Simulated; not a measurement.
**linear Zr chain under tension and compression**

Does stretching change the magnetism or the channel count of the linear Zr chain?

Program: an electronic-structure code. Level of theory: DFT PBE, plane waves, PAW; relaxation of a chain's period, in the first sound run; inputs show where later runs differ. Results are calculated unless marked as measured.

Most raw output is cut from this account.

### 1. Starting point

The cell holds 1 atom: 1 Zr. Its edges and angles: a = 7.500 Å, b = 7.500 Å, c = 3.255 Å, α = 90.0°, β = 90.0°, γ = 90.0°. Vacuum lies along a and b. The structure's axis is c.

### 2. Relaxation of atoms and period

Band widths follow the bond lengths, so the chain is relaxed first. The atoms and the third cell vector are free; the box across stays fixed as vacuum. Moments are seeded so that a magnetic state can form if it lies lower. A Fermi-Dirac smearing is set since the result may be a metal. The pressure printed is a third of the stress's trace over the whole box, vacuum included; only the stress along the axis is relaxed.

input.yaml

```yaml
crystal:
  lattice:
    - [7.5, 0.0, 0.0]
    - [0.0, 7.5, 0.0]
    - [0.0, 0.0, 3.255]
  atoms:
    - { symbol: Zr, position: [0.5, 0.5, 0.0], spin: 1.0 }
magnetization:
  spin_polarized: true
kpoints:
  mp_grid: { grid: [1, 1, 25] }
scf:
  occupations: { method: fermi_dirac, width: 0.05 }
hamiltonian:
  xc: pbe
relax:
  cell: { fix: [a, b, alpha, beta, gamma] }
  max_steps: 60
```

On the command line:

```
> dft run input.yaml --threads 4 --pin off --max-ram 8192MiB --backend cpu --events-out ev --progress --plain --runs-dir out
```

The job ended after 10 s (4 threads of Arm Neoverse V2, shared host; peak memory 0.44 GiB).

Step by step:

```
step  energy less that of the first step (eV)  largest force component (eV/Å)  pressure (GPa)  volume (Å³)
   1                                   0.0000                          0.0000           -1.19       183.09
   2                                  -0.1426                          0.0000           -0.97       174.40
   3                                  -0.3580                          0.0000           -1.81       165.47
   4                                  -0.5854                          0.0000           -1.50       156.54
   5                                  -0.7345                          0.0000           -0.85       147.62
   6                                  -0.7512                          0.0000            0.00       140.33
   7                                  -0.7588                          0.0000           -0.32       142.79
  8*                                  -0.7586                          0.0000           -0.32       142.79
```

Relaxation steps marked * repeat the geometry before them on a plane-wave basis chosen anew for their cell, so energy and pressure can jump there.

```
cell as run  before  after   change
      c (Å)   3.255  2.539  -22.0 %
```

The relaxed structure:

```cif
data_structure
_symmetry_space_group_name_H-M 'P 1'
_symmetry_Int_Tables_number 1
_cell_length_a 7.5000
_cell_length_b 7.5000
_cell_length_c 2.5385
_cell_angle_alpha 90.000
_cell_angle_beta 90.000
_cell_angle_gamma 90.000
_cell_volume 142.79
loop_
_atom_site_label
_atom_site_type_symbol
_atom_site_fract_x
_atom_site_fract_y
_atom_site_fract_z
_atom_site_occupancy
Zr1 Zr 0.50000 0.50000 0.00000 1
```

This step gave:

| Property | Result |
| --- | --- |
| energy at zero smearing | -4180.1744 eV |
| total moment | 0.5451 μB |
| absolute moment | 0.5452 μB |
| cell length along the wire | 2.539 Å |

Site moment by atom:

```
atom  site moment (μB)
 Zr1             0.236
```

The cell's length comes to 2.539 Å with an absolute moment of 0.55 μB a cell. That is -22 % against the start, more than a small adjustment.

The cell shrank by 22.0 % in its periodic edges.

### 3. At a set period, period over the relaxed period 0.88, k-mesh 1×1×36

This step: DFT PBE, plane waves, PAW; channels and complex bands of a perfect chain.

The period is set to 0.88 times the relaxed one: shorter bonds widen the bands.

The cell differs from the one that the last finished run ended in (c 2.539 → 2.234 Å).

input.yaml, the sections that differ from step 2:

```yaml
crystal:
  lattice:
    - [7.5, 0.0, 0.0]
    - [0.0, 7.5, 0.0]
    - [0.0, 0.0, 2.2339083478]
  atoms:
    - { symbol: Zr, position: [0.5, 0.5, 0.0], spin: 0.24 }
kpoints:
  mp_grid: { grid: [1, 1, 36] }
output:
  transmission:
    e_range: [-2, 2]
    de: 0.035
    kmesh: [1, 1]
    reduced_basis: true
    leads: [[0, 0]]
  stress: true
# magnetization, scf, hamiltonian: as in step 2
# relax: removed
```

The job ended after 26 s (4 threads; peak memory 0.47 GiB; 85 s of CPU time).

This step gave:

- energy at zero smearing: -4179.7074 eV
- total moment: 0.3718 μB
- absolute moment: 0.3719 μB
- channels at the energy nearest the Fermi level, spin up: 6
- channels at the energy nearest the Fermi level, spin down: 5
- conductance of the lead as this run defines it: 5.527 G₀
- band gap: 0 eV

Open channels of the lead against energy, zero at the Fermi level:

```
energy (eV)  spin up  spin down
      -2.00        3          3
      -1.90        3          3
      -1.79        3          3
      -1.69        3          3
      -1.58        4          3
      -1.48        4          3
      -1.37        4          4
      -1.23        4          4
      -1.12        4          4
      -1.02        4          4
      -0.92        4          4
      -0.81        4          4
      -0.70        4          4
      -0.60        4          4
      -0.49        4          4
      -0.39        4          4
      -0.28        6          4
      -0.18        6          4
      -0.07        6          5
      -0.01        6          5
       0.07        6          5
       0.17        6          6
       0.28        6          6
       0.38        6          6
       0.48        6          6
       0.59        6          6
       0.69        6          6
       0.80        6          6
       0.91        6          6
       1.01        6          6
       1.11        6          6
       1.22        6          6
       1.36        6          6
       1.47        6          6
       1.57        6          6
       1.68        8          6
       1.78        4          6
       1.89        4          6
       1.99        4          4
```

Site moment by atom:

```
atom  site moment (μB)
 Zr1             0.115
```

At the computed energy nearest the Fermi level there are 6 spin-up and 5 spin-down channels, and the thermal average gives 5.53 G₀.

### 4. The chain at a fixed length, period over the relaxed period 0.92, k-mesh 1×1×35

The period is set to 0.92 times the relaxed one: shorter bonds widen the bands.

The cell differs from the one that the last finished run ended in (c 2.234 → 2.335 Å).

input.yaml, as its differences from that of step 3:

```diff
@@ -4,3 +4,3 @@
     - [0.0, 7.5, 0.0]
-    - [0.0, 0.0, 2.2339083478]
+    - [0.0, 0.0, 2.3354496364]
   atoms:
@@ -10,3 +10,3 @@
 kpoints:
-  mp_grid: { grid: [1, 1, 36] }
+  mp_grid: { grid: [1, 1, 35] }
 scf:
```

The job ended after 20 s (4 threads; peak memory 0.48 GiB).

At the computed energy nearest the Fermi level there are 6 spin-up and 4 spin-down channels, and the thermal average gives 5.04 G₀.

For the conductance of the lead as this run defines it, step 3 gave 5.53 G₀; this run, with period over the relaxed period 0.92 and k-mesh 1×1×35, gives 5.04 G₀ (-9 %).

### 5. At a set period, period over the relaxed period 0.96, k-mesh 1×1×33

The period is set to 0.96 times the relaxed one: shorter bonds widen the bands.

The cell differs from the one that the last finished run ended in (c 2.335 → 2.437 Å).

input.yaml, as its differences from that of step 4:

```diff
@@ -4,3 +4,3 @@
     - [0.0, 7.5, 0.0]
-    - [0.0, 0.0, 2.3354496364]
+    - [0.0, 0.0, 2.4369909249]
   atoms:
@@ -10,3 +10,3 @@
 kpoints:
-  mp_grid: { grid: [1, 1, 35] }
+  mp_grid: { grid: [1, 1, 33] }
 scf:
```

Wall time 19 s (4 threads); peak memory 0.49 GiB; 63 s of CPU time.

At the computed energy nearest the Fermi level there are 6 spin-up and 4 spin-down channels, and the thermal average gives 5.00 G₀.

For the conductance of the lead as this run defines it, step 3 gave 5.53 G₀; this run, with period over the relaxed period 0.96 and k-mesh 1×1×33, gives 5.00 G₀ (-10 %).

### 6. At a set period, period over the relaxed period 1, k-mesh 1×1×32

The period is set to 1.0 times the relaxed one, as the point of reference.

input.yaml, as its differences from that of step 5:

```diff
@@ -4,3 +4,3 @@
     - [0.0, 7.5, 0.0]
-    - [0.0, 0.0, 2.4369909249]
+    - [0.0, 0.0, 2.5385322135]
   atoms:
@@ -10,3 +10,3 @@
 kpoints:
-  mp_grid: { grid: [1, 1, 33] }
+  mp_grid: { grid: [1, 1, 32] }
 scf:
```

The job ended after 25 s (4 threads; peak memory 0.6 GiB).

Open channels of the lead against energy, zero at the Fermi level:

```
energy (eV)  spin up  spin down
     -2.000        1          1
     -1.790        1          1
     -1.615        3          1
     -1.405        3          3
     -1.195        4          3
     -0.985        4          4
     -0.810        4          4
     -0.600        4          4
     -0.390        4          4
     -0.215        5          4
     -0.005        6          4
      0.205        6          6
      0.415        6          6
      0.590        6          6
      0.800        6          6
      1.010        6          6
      1.185        6          6
      1.395        6          6
      1.605        4          6
      1.815        4          4
```

At the computed energy nearest the Fermi level there are 6 spin-up and 4 spin-down channels, and the thermal average gives 4.97 G₀.

### 7. The chain at a fixed length, period over the relaxed period 1.04, k-mesh 1×1×31

The period is set to 1.04 times the relaxed one: longer bonds narrow the bands.

The cell differs from the one that the last finished run ended in (c 2.539 → 2.640 Å).

input.yaml, as its differences from that of step 6:

```diff
@@ -4,3 +4,3 @@
     - [0.0, 7.5, 0.0]
-    - [0.0, 0.0, 2.5385322135]
+    - [0.0, 0.0, 2.640073502]
   atoms:
@@ -10,3 +10,3 @@
 kpoints:
-  mp_grid: { grid: [1, 1, 32] }
+  mp_grid: { grid: [1, 1, 31] }
 scf:
```

Run time: 26 s. Hardware: 4 threads; peak memory 0.53 GiB; 90 s of CPU time.

At the computed energy nearest the Fermi level there are 5 spin-up and 4 spin-down channels, and the thermal average gives 4.68 G₀. The change of length costs 0.035 eV a cell and leaves an absolute moment of 0.51 μB a cell.

For the conductance of the lead as this run defines it, step 3 gave 5.53 G₀; this run, with period over the relaxed period 1.04 and k-mesh 1×1×31, gives 4.68 G₀ (-15 %).

### 8. The chain at a fixed length, period over the relaxed period 1.08, k-mesh 1×1×30

The period is set to 1.08 times the relaxed one: longer bonds narrow the bands.

The cell differs from the one that the last finished run ended in (c 2.640 → 2.742 Å).

input.yaml, as its differences from that of step 7:

```diff
@@ -4,3 +4,3 @@
     - [0.0, 7.5, 0.0]
-    - [0.0, 0.0, 2.640073502]
+    - [0.0, 0.0, 2.7416147905]
   atoms:
@@ -10,3 +10,3 @@
 kpoints:
-  mp_grid: { grid: [1, 1, 31] }
+  mp_grid: { grid: [1, 1, 30] }
 scf:
```

Elapsed: 28 s, on 4 threads; peak memory 0.69 GiB; 98 s of CPU time.

At the computed energy nearest the Fermi level there are 5 spin-up and 4 spin-down channels, and the thermal average gives 4.53 G₀. The change of length costs 0.123 eV a cell and leaves an absolute moment of 0.54 μB a cell.

For the conductance of the lead as this run defines it, step 3 gave 5.53 G₀; this run, with period over the relaxed period 1.08 and k-mesh 1×1×30, gives 4.53 G₀ (-18 %).

### 9. At a set period, period over the relaxed period 1.13, k-mesh 1×1×28

The period is set to 1.13 times the relaxed one: longer bonds narrow the bands.

The cell differs from the one that the last finished run ended in (c 2.742 → 2.869 Å).

input.yaml, as its differences from that of step 8:

```diff
@@ -4,3 +4,3 @@
     - [0.0, 7.5, 0.0]
-    - [0.0, 0.0, 2.7416147905]
+    - [0.0, 0.0, 2.8685414012]
   atoms:
@@ -10,3 +10,3 @@
 kpoints:
-  mp_grid: { grid: [1, 1, 30] }
+  mp_grid: { grid: [1, 1, 28] }
 scf:
```

Run time: 16 s. Hardware: 4 threads; peak memory 0.45 GiB; 57 s of CPU time.

Table of open channels of the lead by energy, zero at the Fermi level:

```
energy (eV)  spin up  spin down
     -2.000        1          1
     -1.895        1          1
     -1.790        1          1
     -1.685        1          1
     -1.615        1          1
     -1.510        1          1
     -1.405        1          1
     -1.300        1          1
     -1.195        1          1
     -1.090        1          1
     -0.985        3          1
     -0.915        3          1
     -0.810        3          3
     -0.705        4          3
     -0.600        4          3
     -0.495        4          4
     -0.390        4          4
     -0.285        4          4
     -0.215        5          4
     -0.110        5          4
     -0.005        5          4
      0.100        5          4
      0.205        6          4
      0.310        6          6
      0.415        6          6
      0.485        6          6
      0.590        6          6
      0.695        6          6
      0.800        6          6
      0.905        6          6
      1.010        5          6
      1.115        5          6
      1.185        5          6
      1.290        5          6
      1.395        4          6
      1.500        1          5
      1.605        1          5
      1.710        1          2
      1.815        1          2
      1.885        1          1
```

At the computed energy nearest the Fermi level there are 5 spin-up and 4 spin-down channels, and the thermal average gives 4.51 G₀. The change of length costs 0.293 eV a cell and leaves an absolute moment of 0.53 μB a cell.

Between step 3 and this run (period over the relaxed period 1.13 and k-mesh 1×1×28) the value for the conductance of the lead as this run defines it moves from 5.53 G₀ to 4.51 G₀ (-18 %).

### 10. The chain at a fixed length, period over the relaxed period 1.2, k-mesh 1×1×27

The period is set to 1.2 times the relaxed one: longer bonds narrow the bands.

The cell differs from the one that the last finished run ended in (c 2.869 → 3.046 Å).

input.yaml, as its differences from that of step 9:

```diff
@@ -4,3 +4,3 @@
     - [0.0, 7.5, 0.0]
-    - [0.0, 0.0, 2.8685414012]
+    - [0.0, 0.0, 3.0462386562]
   atoms:
@@ -10,3 +10,3 @@
 kpoints:
-  mp_grid: { grid: [1, 1, 28] }
+  mp_grid: { grid: [1, 1, 27] }
 scf:
```

Run time: 19 s. Hardware: 4 threads; peak memory 0.46 GiB.

At the computed energy nearest the Fermi level there are 5 spin-up and 4 spin-down channels, and the thermal average gives 4.51 G₀. The change of length costs 0.577 eV a cell and leaves an absolute moment of 1.05 μB a cell.

Between step 3 and this run (period over the relaxed period 1.2 and k-mesh 1×1×27) the value for the conductance of the lead as this run defines it moves from 5.53 G₀ to 4.51 G₀ (-18 %).

### 11. The chain at a fixed length, period over the relaxed period 1.3, k-mesh 1×1×25

The period is set to 1.3 times the relaxed one: longer bonds narrow the bands.

The cell differs from the one that the last finished run ended in (c 3.046 → 3.300 Å).

input.yaml, as its differences from that of step 10:

```diff
@@ -4,3 +4,3 @@
     - [0.0, 7.5, 0.0]
-    - [0.0, 0.0, 3.0462386562]
+    - [0.0, 0.0, 3.3000918775]
   atoms:
@@ -10,3 +10,3 @@
 kpoints:
-  mp_grid: { grid: [1, 1, 27] }
+  mp_grid: { grid: [1, 1, 25] }
 scf:
```

Elapsed: 26 s, on 4 threads; peak memory 0.49 GiB.

(Part 1 of 2 ends here.)

[Logs are printed without paths, hosts, clocks, repeated set-up lines and the standing remarks that a program may print on its own settings, such as how far it seeks lower states.]

[Hosts, paths, dates, database ids (printed as entryN), source tags and the programs' standing remarks are cut or masked in the printed files.]
